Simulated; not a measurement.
# Dielectric response of BaO (110) films, part 3 of 7

Wanted: ε of rocksalt BaO (110) by finite fields on slabs, and the band edges against the vacuum where run.

Plane-wave DFT, PBE, built-in PAW (the session's first sound run).

So far, gap on the k-mesh (eV): step 2 (relaxation, 10 atoms, units 5) 1.38; step 4 (applied field, field 0.05 V/Å) 1.31; step 5 (applied field, field -0.05 V/Å) 1.31; step 7 (field 0.05 V/Å, other threshold, other force threshold) 1.36; step 8 (field -0.05 V/Å, other threshold, other force threshold) 1.36.

### Step 9. Response with the atoms relaxed, 10 atoms, units 5

This step: plane-wave DFT, PBE, built-in PAW; response to a field along the normal, atoms relaxed.

The two relaxed runs give the static response.

This step gave:

- equivalent conductor thickness p/(ε₀AE): 10.81 Å
- distance between the outer atoms: 7.750 Å

Local field over the applied field, running mean. From the potentials at -0.05 and 0.05 V/Å; running mean over 1.959 Å, taken twice. The local field over applied field by z:

z (Å), local field over applied field and a bar from the least value:
```
      4.5      0.993 ##############################
      5.0      0.985 ##############################
      5.5      0.971 #############################
      6.0      0.952 #############################
      6.5      0.922 ############################
      7.0      0.780 #########################
      7.5      0.562 ###################
      8.0      0.286 ############
      8.5     -0.030 ####
      9.0     -0.137 ##
      9.5     -0.127 ##
     10.0      0.012 #####
     10.5      0.207 ##########
     11.0      0.233 ###########
     11.5      0.198 ##########
     12.0     -0.016 #####
     12.5     -0.195 
     13.0     -0.206 
     13.5     -0.167 #
     14.0      0.077 #######
     14.5      0.220 ###########
     15.0      0.232 ###########
     15.5      0.164 #########
     16.0     -0.057 ####
     16.5     -0.137 ##
     17.0     -0.122 ##
     17.5      0.060 #######
     18.0      0.388 ###############
     18.5      0.637 #####################
     19.0      0.840 ##########################
     19.5      0.938 #############################
     20.0      0.958 #############################
     20.5      0.977 ##############################
     21.0      0.988 ##############################
     21.5      0.995 ##############################
```

The induced dipole is that of a conductor 10.81 Å thick.

### Step 10. Relaxation, 12 atoms, units 6

This step: plane-wave DFT, PBE, built-in PAW.

System of this step: BaO (110), 6 units. The cell holds 12 atoms: 6 Ba and 6 O. Its edges and angles: a = 3.917 Å, b = 5.540 Å, c = 27.793 Å, α = 90.0°, β = 90.0°, γ = 90.0°. It derives from BaO (rocksalt BaO). Vacuum lies along c.

The next thickness, treated alike, so that differences show the interior and the faces cancel.

input.yaml

```yaml
crystal:
  lattice:
    - [3.91737157, 0.0, 0.0]
    - [0.0, 5.54, 0.0]
    - [0.0, 0.0, 27.7934289194]
  atoms:
    - { symbol: Ba, position: [0.5, 0.5, 0.3238175479] }
    - { symbol: O, position: [0.5, 0.0, 0.3238175479] }
    - { symbol: Ba, position: [0.0, 0.0, 0.3942905287] }
    - { symbol: O, position: [0.0, 0.5, 0.3942905287] }
    - { symbol: Ba, position: [0.5, 0.5, 0.4647635096] }
    - { symbol: O, position: [0.5, 0.0, 0.4647635096] }
    - { symbol: Ba, position: [0.0, 0.0, 0.5352364904] }
    - { symbol: O, position: [0.0, 0.5, 0.5352364904] }
    - { symbol: Ba, position: [0.5, 0.5, 0.6057094713] }
    - { symbol: O, position: [0.5, 0.0, 0.6057094713] }
    - { symbol: Ba, position: [0.0, 0.0, 0.6761824521] }
    - { symbol: O, position: [0.0, 0.5, 0.6761824521] }
kpoints:
  mp_grid: { grid: [8, 6, 1] }
hamiltonian:
  xc: pbe
scf:
  occupations: { method: fixed }
  convergence: { dr2_threshold: 1.0e-09 }
efield:
  axis: 3
  dipole_correction: true
  ramp_position: 0.97
  ramp_width: 0.06
relax:
  f_tol: 0.003
  max_steps: 100
output:
  write_potential: true
  write_density: true
  volumetric_format: npy
```

Started as:

```console
> dft run input.yaml --threads 16 --pin off --max-ram 32768MiB --backend cpu --events-out ev --progress --plain --runs-dir out
```

Numbers of over 12 decimals in the logs are rounded to 6 here.

The log of the run:

```text
[...]
Crystal: 12 atoms, lattice volume = 603.180 Å³
Basis set: ecut = 420 eV, 11815 PW (Γ), exchange–correlation on 54×80×384 points (8 copies of the dense FFT grid, shifted against one another)
Bands: 60, of which v1, the nominal top of the filled ones, is band 48 counted from 1 (47 counted from 0)
Symmetry: 4 space group operations
k-points: 20 of 48
[...]
- { symbol: O, position: [0.500000, 0.0, 0.474826] }
    - { symbol: Ba, position: [-2.1008788939195906e-19, 0.0, 0.535059] }
    - { symbol: O, position: [-1.1888863890081569e-17, 0.5, 0.525174] }
    - { symbol: Ba, position: [0.500000, 0.5, 0.610727] }
    - { symbol: O, position: [0.500000, 0.0, 0.621797] }
    - { symbol: Ba, position: [2.5610358422177635e-18, 0.0, 0.678350] }
    - { symbol: O, position: [-1.174833291430024e-17, 0.5, 0.666239] }
[key lines of the parts left out:]
SCF converged after 7 iterations
Free energy (F): -39115.578242 eV
Fermi energy:    2.102096 eV
Dipole field:    D = -0.000000 V/Å  (p = -0.000000 e·Å, saw-weighted, corrected)
Work function:   Φ+ = 2.6676 eV   Φ− = 2.6676 eV
```

The job ended after 54 s (16 threads of Arm Neoverse V1, shared host; peak memory 2.9 GiB).

The steps of the relaxation:

```tsv
step	energy less that of the first step (eV)	largest force component (eV/Å)
1	0.0000	1.0575
2	-0.6040	0.8382
3	-0.8716	0.4022
4	-0.8932	0.4832
5	-0.9382	0.0728
6	-0.9388	0.0356
7	-0.9392	0.0036
8	-0.9392	0.0009
```

The run keeps the 4 symmetry operations that it works with, so distortions that break them were not tested.

The atoms that moved most (Å):

```tsv
atom	dx	dy	dz	length
O4	0.000	0.000	-0.447	0.447
O10	0.000	0.000	0.447	0.447
O6	0.000	0.000	0.280	0.280
O8	0.000	0.000	-0.280	0.280
O12	0.000	0.000	-0.276	0.276
O2	0.000	0.000	0.276	0.276
Ba3	0.000	0.000	-0.139	0.139
Ba9	0.000	0.000	0.139	0.139
```

The relaxed structure:

```cif
data_structure
_symmetry_space_group_name_H-M 'P 1'
_symmetry_Int_Tables_number 1
_cell_length_a 3.9174
_cell_length_b 5.5400
_cell_length_c 27.7934
_cell_angle_alpha 90.000
_cell_angle_beta 90.000
_cell_angle_gamma 90.000
_cell_volume 603.18
loop_
_atom_site_label
_atom_site_type_symbol
_atom_site_fract_x
_atom_site_fract_y
_atom_site_fract_z
_atom_site_occupancy
Ba1 Ba 0.50000 0.50000 0.32165 1
O2 O 0.50000 0.00000 0.33376 1
Ba3 Ba 0.00000 0.00000 0.38927 1
O4 O 0.00000 0.50000 0.37820 1
Ba5 Ba 0.50000 0.50000 0.46494 1
O6 O 0.50000 0.00000 0.47483 1
Ba7 Ba 0.00000 0.00000 0.53506 1
O8 O 0.00000 0.50000 0.52517 1
Ba9 Ba 0.50000 0.50000 0.61073 1
O10 O 0.50000 0.00000 0.62180 1
Ba11 Ba 0.00000 0.00000 0.67835 1
O12 O 0.00000 0.50000 0.66624 1
```

The relaxation took 8 steps and lowered the energy by 0.94 eV; the largest force on the free atoms ends at 9.1e-4 eV/Å.

The gap is 1.62 eV, with the valence edge 2.67 eV and the conduction edge 1.05 eV under the upper vacuum level.

### Step 11. Single point on the relaxed film, 12 atoms, units 6

The next thickness, treated alike, so that differences show the interior and the faces cancel.

input.yaml

```yaml
crystal:
  lattice:
    - [3.91737157, 0.0, 0.0]
    - [0.0, 5.54, 0.0]
    - [0.0, 0.0, 27.7934289194]
  atoms:
    - { symbol: Ba, position: [0.5, 0.5, 0.3216499126] }
    - { symbol: O, position: [0.5, 0.0, 0.333760743] }
    - { symbol: Ba, position: [0.0, 0.0, 0.3892724454] }
    - { symbol: O, position: [0.0, 0.5, 0.3782032167] }
    - { symbol: Ba, position: [0.5, 0.5, 0.4649414787] }
    - { symbol: O, position: [0.5, 0.0, 0.4748258609] }
    - { symbol: Ba, position: [0.0, 0.0, 0.535058682] }
    - { symbol: O, position: [0.0, 0.5, 0.5251743238] }
    - { symbol: Ba, position: [0.5, 0.5, 0.6107274653] }
    - { symbol: O, position: [0.5, 0.0, 0.6217966569] }
    - { symbol: Ba, position: [0.0, 0.0, 0.6783499905] }
    - { symbol: O, position: [0.0, 0.5, 0.6662392242] }
kpoints:
  mp_grid: { grid: [8, 6, 1] }
hamiltonian:
  xc: pbe
scf:
  occupations: { method: fixed }
  convergence: { dr2_threshold: 1.0e-09 }
efield:
  axis: 3
  dipole_correction: true
  ramp_position: 0.97
  ramp_width: 0.06
output:
  eigenvalues: true
  write_potential: true
  write_density: true
  volumetric_format: npy
  elf: true
```

The log of the run:

```text
[...]
Crystal: 12 atoms, lattice volume = 603.180 Å³
Basis set: ecut = 420 eV, 11815 PW (Γ)
Bands: 60, of which v1, the nominal top of the filled ones, is band 48 counted from 1 (47 counted from 0)
Symmetry: 4 space group operations
k-points: 20 of 48
[...]
k-point 0: bands = [... 44 lower, 1.7895, 1.8054, 1.8835, 1.8849, 3.7211, 3.7289, 4.8722, 5.1232, ... 8 higher]
  k-point 1: bands = [... 44 lower, 1.6661, 1.6800, 1.7703, 1.7832, 3.8501, 3.8551, 5.0134, 5.1963, ... 8 higher]
  k-point 2: bands = [... 44 lower, 1.3165, 1.3700, 1.7331, 1.7394, 4.1746, 4.1758, 5.3794, 5.4017, ... 8 higher]
  k-point 19: bands = [... 44 lower, 1.8510, 1.8510, 2.0264, 2.0265, 5.6941, 5.6942, 6.2151, 6.2151, ... 8 higher]
[key lines of the parts left out:]
SCF converged after 10 iterations
Free energy (F): -39115.578435 eV
Fermi energy:    2.102108 eV
Dipole field:    D = -0.000002 V/Å  (p = -0.000005 e·Å, saw-weighted, corrected)
Work function:   Φ+ = 2.6676 eV   Φ− = 2.6675 eV
```

Elapsed: 11 s, on 16 threads; peak memory 2.9 GiB.

The gap is 1.62 eV, with the valence edge 2.67 eV and the conduction edge 1.05 eV under the upper vacuum level.

### Step 12. Atoms held, 12 atoms, units 6, field 0.05 V/Å

input.yaml: that of step 11 with these lines changed.

```diff
@@ -24,3 +24,3 @@
   occupations: { method: fixed }
-  convergence: { dr2_threshold: 1.0e-09 }
+  convergence: { dr2_threshold: 1.0e-10 }
 efield:
@@ -30,4 +30,4 @@
   ramp_width: 0.06
+  amplitude: 0.05
 output:
-  eigenvalues: true
   write_potential: true
@@ -35,2 +35 @@
   volumetric_format: npy
-  elf: true
```

The log of the run:

```text
[...]
Crystal: 12 atoms, lattice volume = 603.180 Å³
Basis set: ecut = 420 eV, 11815 PW (Γ)
Bands: 60, of which v1, the nominal top of the filled ones, is band 48 counted from 1 (47 counted from 0)
Symmetry: 4 space group operations
k-points: 20 of 48
[...]
k-point 0: bands = [... 44 lower, 1.7506, 1.8305, 1.8444, 1.9373, 3.5909, 3.8535, 4.7861, 5.1299, ... 8 higher]
  k-point 1: bands = [... 44 lower, 1.6206, 1.7254, 1.7302, 1.8234, 3.7185, 3.9813, 4.9248, 5.2010, ... 8 higher]
  k-point 2: bands = [... 44 lower, 1.2909, 1.3971, 1.6902, 1.7824, 4.0452, 4.3005, 5.2791, 5.4016, ... 8 higher]
  k-point 19: bands = [... 44 lower, 1.8084, 1.8941, 1.9769, 2.0761, 5.6057, 5.7813, 6.1486, 6.2776, ... 8 higher]
[key lines of the parts left out:]
SCF converged after 16 iterations
Free energy (F): -39115.579947 eV
Fermi energy:    2.151644 eV
Dipole field:    D = 0.018145 V/Å  (p = 0.060484 e·Å, saw-weighted, corrected)
```

Run time: 13 s. Hardware: 16 threads; peak memory 2.9 GiB.

The dipole is 0.0605 e·Å, and the gap on the mesh 1.439 eV.

### Step 13. Single point, 12 atoms, units 6, field -0.05 V/Å

input.yaml: that of step 12 with these lines changed.

```diff
@@ -30,3 +30,3 @@
   ramp_width: 0.06
-  amplitude: 0.05
+  amplitude: -0.05
 output:
```

The log of the run:

```text
[...]
Crystal: 12 atoms, lattice volume = 603.180 Å³
Basis set: ecut = 420 eV, 11815 PW (Γ)
Bands: 60, of which v1, the nominal top of the filled ones, is band 48 counted from 1 (47 counted from 0)
Symmetry: 4 space group operations
k-points: 20 of 48
[...]
k-point 0: bands = [... 44 lower, 1.7506, 1.8305, 1.8444, 1.9373, 3.5909, 3.8535, 4.7869, 5.1298, ... 8 higher]
  k-point 1: bands = [... 44 lower, 1.6206, 1.7254, 1.7303, 1.8234, 3.7185, 3.9813, 4.9255, 5.2010, ... 8 higher]
  k-point 2: bands = [... 44 lower, 1.2909, 1.3971, 1.6902, 1.7824, 4.0451, 4.3005, 5.2799, 5.4016, ... 8 higher]
  k-point 19: bands = [... 44 lower, 1.8085, 1.8941, 1.9769, 2.0761, 5.6056, 5.7814, 6.1486, 6.2776, ... 8 higher]
[key lines of the parts left out:]
SCF converged after 16 iterations
Free energy (F): -39115.579947 eV
Fermi energy:    2.151638 eV
Dipole field:    D = -0.018146 V/Å  (p = -0.060487 e·Å, saw-weighted, corrected)
```

Elapsed: 13 s, on 16 threads; peak memory 2.9 GiB; 3.3 min of CPU time.

The dipole is -0.0605 e·Å, and the gap on the mesh 1.439 eV.

### Step 14. Response with the atoms held, 12 atoms, units 6

This step: plane-wave DFT, PBE, built-in PAW; response to a field along the normal, atoms held.

Local field over the applied field, running mean. From the potentials at -0.05 and 0.05 V/Å; running mean over 1.959 Å, taken twice. The local field over applied field by z:

```tsv
z (Å)	local field over applied field
5	0.984
6	0.929
7	0.754
8	0.456
9	0.209
10	0.157
11	0.249
12	0.304
13	0.240
14	0.195
15	0.257
16	0.303
17	0.227
18	0.151
19	0.246
20	0.521
21	0.803
22	0.947
23	0.988
```

The induced dipole is that of a conductor 10.09 Å thick.

### Step 15. Relaxing the film, 16 atoms, units 8

This step: plane-wave DFT, PBE, built-in PAW.

System of this step: BaO (110), 8 units. The cell holds 16 atoms: 8 Ba and 8 O. Its edges and angles: a = 3.917 Å, b = 5.540 Å, c = 31.711 Å, α = 90.0°, β = 90.0°, γ = 90.0°. It derives from BaO (rocksalt BaO). Vacuum lies along c.

The next thickness, treated alike, so that differences show the interior and the faces cancel.

input.yaml

```yaml
crystal:
  lattice:
    - [3.91737157, 0.0, 0.0]
    - [0.0, 5.54, 0.0]
    - [0.0, 0.0, 31.7108004872]
  atoms:
    - { symbol: Ba, position: [0.5, 0.5, 0.2838149735] }
    - { symbol: O, position: [0.5, 0.0, 0.2838149735] }
    - { symbol: Ba, position: [0.0, 0.0, 0.3455821239] }
    - { symbol: O, position: [0.0, 0.5, 0.3455821239] }
    - { symbol: Ba, position: [0.5, 0.5, 0.4073492744] }
    - { symbol: O, position: [0.5, 0.0, 0.4073492744] }
    - { symbol: Ba, position: [0.0, 0.0, 0.4691164248] }
    - { symbol: O, position: [0.0, 0.5, 0.4691164248] }
    - { symbol: Ba, position: [0.5, 0.5, 0.5308835752] }
    - { symbol: O, position: [0.5, 0.0, 0.5308835752] }
    - { symbol: Ba, position: [0.0, 0.0, 0.5926507256] }
    - { symbol: O, position: [0.0, 0.5, 0.5926507256] }
    - { symbol: Ba, position: [0.5, 0.5, 0.6544178761] }
    - { symbol: O, position: [0.5, 0.0, 0.6544178761] }
    - { symbol: Ba, position: [0.0, 0.0, 0.7161850265] }
    - { symbol: O, position: [0.0, 0.5, 0.7161850265] }
kpoints:
  mp_grid: { grid: [8, 6, 1] }
hamiltonian:
  xc: pbe
scf:
  occupations: { method: fixed }
  convergence: { dr2_threshold: 1.0e-09 }
efield:
  axis: 3
  dipole_correction: true
  ramp_position: 0.97
  ramp_width: 0.06
relax:
  f_tol: 0.003
  max_steps: 100
output:
  write_potential: true
  write_density: true
  volumetric_format: npy
```

The log of the run:

```text
[...]
Crystal: 16 atoms, lattice volume = 688.195 Å³
Basis set: ecut = 420 eV, 13507 PW (Γ), exchange–correlation on 54×80×432 points (8 copies of the dense FFT grid, shifted against one another)
Bands: 80, of which v1, the nominal top of the filled ones, is band 64 counted from 1 (63 counted from 0)
Symmetry: 4 space group operations
k-points: 20 of 48
[...]
- { symbol: Ba, position: [0.500000, 0.5, 0.531901] }
    - { symbol: O, position: [0.500000, 0.0, 0.538716] }
    - { symbol: Ba, position: [0.0, 0.0, 0.593588] }
    - { symbol: O, position: [0.0, 0.5, 0.586372] }
    - { symbol: Ba, position: [0.500000, 0.5, 0.659619] }
    - { symbol: O, position: [0.500000, 0.0, 0.668479] }
    - { symbol: Ba, position: [0.0, 0.0, 0.718621] }
    - { symbol: O, position: [0.0, 0.5, 0.708673] }
[key lines of the parts left out:]
SCF converged after 7 iterations
Free energy (F): -52154.601022 eV
Fermi energy:    2.949298 eV
Dipole field:    D = 0.000000 V/Å  (p = 0.000001 e·Å, saw-weighted, corrected)
Work function:   Φ+ = 2.6610 eV   Φ− = 2.6610 eV
```

Elapsed: 91 s, on 16 threads; peak memory 4.2 GiB.

The steps of the relaxation:

```tsv
step	energy less that of the first step (eV)	largest force component (eV/Å)
1	0.0000	1.0515
2	-0.5667	0.7830
3	-0.7818	0.3177
4	-0.8118	0.4768
5	-0.8343	0.3029
6	-0.8778	0.0199
7	-0.8784	0.0054
8	-0.8784	0.0010
```

The run keeps the 4 symmetry operations that it works with, so distortions that break them were not tested.

The atoms that moved most (Å):

```tsv
atom	dx	dy	dz	length
O14	0.000	0.000	0.446	0.446
O4	0.000	0.000	-0.446	0.446
O8	0.000	0.000	-0.248	0.248
O10	0.000	0.000	0.248	0.248
O2	0.000	0.000	0.238	0.238
O16	0.000	0.000	-0.238	0.238
O12	0.000	0.000	-0.199	0.199
O6	0.000	0.000	0.199	0.199
```

The relaxation took 8 steps and lowered the energy by 0.88 eV; the largest force on the free atoms ends at 0.0010 eV/Å.

The gap is 1.60 eV, with the valence edge 2.66 eV and the conduction edge 1.06 eV under the upper vacuum level.

### Step 16. The relaxed film, single point, 16 atoms, units 8

The next thickness, treated alike, so that differences show the interior and the faces cancel.

input.yaml

```yaml
crystal:
  lattice:
    - [3.91737157, 0.0, 0.0]
    - [0.0, 5.54, 0.0]
    - [0.0, 0.0, 31.7108004872]
  atoms:
    - { symbol: Ba, position: [0.5, 0.5, 0.2813791891] }
    - { symbol: O, position: [0.5, 0.0, 0.291327798] }
    - { symbol: Ba, position: [0.0, 0.0, 0.3403810792] }
    - { symbol: O, position: [0.0, 0.5, 0.3315205689] }
    - { symbol: Ba, position: [0.5, 0.5, 0.4064119671] }
    - { symbol: O, position: [0.5, 0.0, 0.4136276731] }
    - { symbol: Ba, position: [0.0, 0.0, 0.4680991746] }
    - { symbol: O, position: [0.0, 0.5, 0.4612832653] }
    - { symbol: Ba, position: [0.5, 0.5, 0.5319006626] }
    - { symbol: O, position: [0.5, 0.0, 0.5387164889] }
    - { symbol: Ba, position: [0.0, 0.0, 0.5935878643] }
    - { symbol: O, position: [0.0, 0.5, 0.5863721846] }
    - { symbol: Ba, position: [0.5, 0.5, 0.6596191582] }
    - { symbol: O, position: [0.5, 0.0, 0.6684794565] }
    - { symbol: Ba, position: [0.0, 0.0, 0.7186209609] }
    - { symbol: O, position: [0.0, 0.5, 0.7086725085] }
kpoints:
  mp_grid: { grid: [8, 6, 1] }
hamiltonian:
  xc: pbe
scf:
  occupations: { method: fixed }
  convergence: { dr2_threshold: 1.0e-09 }
efield:
  axis: 3
  dipole_correction: true
  ramp_position: 0.97
  ramp_width: 0.06
output:
  eigenvalues: true
  write_potential: true
  write_density: true
  volumetric_format: npy
```

The log of the run:

```text
[...]
Crystal: 16 atoms, lattice volume = 688.195 Å³
Basis set: ecut = 420 eV, 13507 PW (Γ)
Bands: 80, of which v1, the nominal top of the filled ones, is band 64 counted from 1 (63 counted from 0)
Symmetry: 4 space group operations
k-points: 20 of 48
[...]
k-point 0: bands = [... 60 lower, 2.6695, 2.6745, 2.7245, 2.7253, 4.5508, 4.5509, 5.5521, 5.7135, ... 12 higher]
  k-point 1: bands = [... 60 lower, 2.5097, 2.5196, 2.6491, 2.6529, 4.6771, 4.6777, 5.6312, 5.8532, ... 12 higher]
  k-point 2: bands = [... 60 lower, 2.2053, 2.2539, 2.6089, 2.6104, 4.9951, 4.9971, 5.8661, 6.2097, ... 12 higher]
  k-point 19: bands = [... 60 lower, 2.7096, 2.7096, 2.8673, 2.8673, 6.4903, 6.4904, 7.0117, 7.0117, ... 12 higher]
[key lines of the parts left out:]
SCF converged after 10 iterations
Free energy (F): -52154.601172 eV
Fermi energy:    2.949282 eV
Dipole field:    D = 0.000001 V/Å  (p = 0.000002 e·Å, saw-weighted, corrected)
Work function:   Φ+ = 2.6610 eV   Φ− = 2.6610 eV
```

It took 18 s on 16 threads; peak memory 4.1 GiB; 4.5 min of CPU time.

The gap is 1.60 eV, with the valence edge 2.66 eV and the conduction edge 1.06 eV under the upper vacuum level.

### Step 17. Single point, 16 atoms, units 8, field 0.05 V/Å

input.yaml: that of step 16 with these lines changed.

```diff
@@ -28,3 +28,3 @@
   occupations: { method: fixed }
-  convergence: { dr2_threshold: 1.0e-09 }
+  convergence: { dr2_threshold: 1.0e-10 }
 efield:
@@ -34,4 +34,4 @@
   ramp_width: 0.06
+  amplitude: 0.05
 output:
-  eigenvalues: true
   write_potential: true
```

The log of the run:

```text
[...]
Crystal: 16 atoms, lattice volume = 688.195 Å³
Basis set: ecut = 420 eV, 13507 PW (Γ)
Bands: 80, of which v1, the nominal top of the filled ones, is band 64 counted from 1 (63 counted from 0)
Symmetry: 4 space group operations
k-points: 20 of 48
[...]
k-point 0: bands = [... 60 lower, 2.6054, 2.6484, 2.7396, 2.8015, 4.3949, 4.7011, 5.5405, 5.6269, ... 12 higher]
  k-point 1: bands = [... 60 lower, 2.4410, 2.5845, 2.5893, 2.7184, 4.5214, 4.8279, 5.6245, 5.7591, ... 12 higher]
  k-point 2: bands = [... 60 lower, 2.1678, 2.2962, 2.5434, 2.6769, 4.8443, 5.1430, 5.8615, 6.0987, ... 12 higher]
  k-point 19: bands = [... 60 lower, 2.6475, 2.7734, 2.7958, 2.9395, 6.3790, 6.6007, 6.9245, 7.0916, ... 12 higher]
[key lines of the parts left out:]
SCF converged after 16 iterations
Free energy (F): -52154.603136 eV
Fermi energy:    3.021234 eV
Dipole field:    D = 0.020661 V/Å  (p = 0.078579 e·Å, saw-weighted, corrected)
```

Wall time 23 s (16 threads); peak memory 4.1 GiB.

The dipole is 0.0786 e·Å, and the gap on the mesh 1.374 eV.

[end of part 3 of 7]

[Logs are printed without paths, hosts, clocks, repeated set-up lines and the standing remarks that a program may print on its own settings, such as how far it seeks lower states.]

[Hosts, paths, dates, database ids (printed as entryN), source tags and the programs' standing remarks are cut or masked in the printed files.]

[Maps of the electrostatic potential energy from the program leave out the sawtooth potential of an applied field or a dipole correction, so their vacuum need not be flat; planar profiles and work functions include it.]
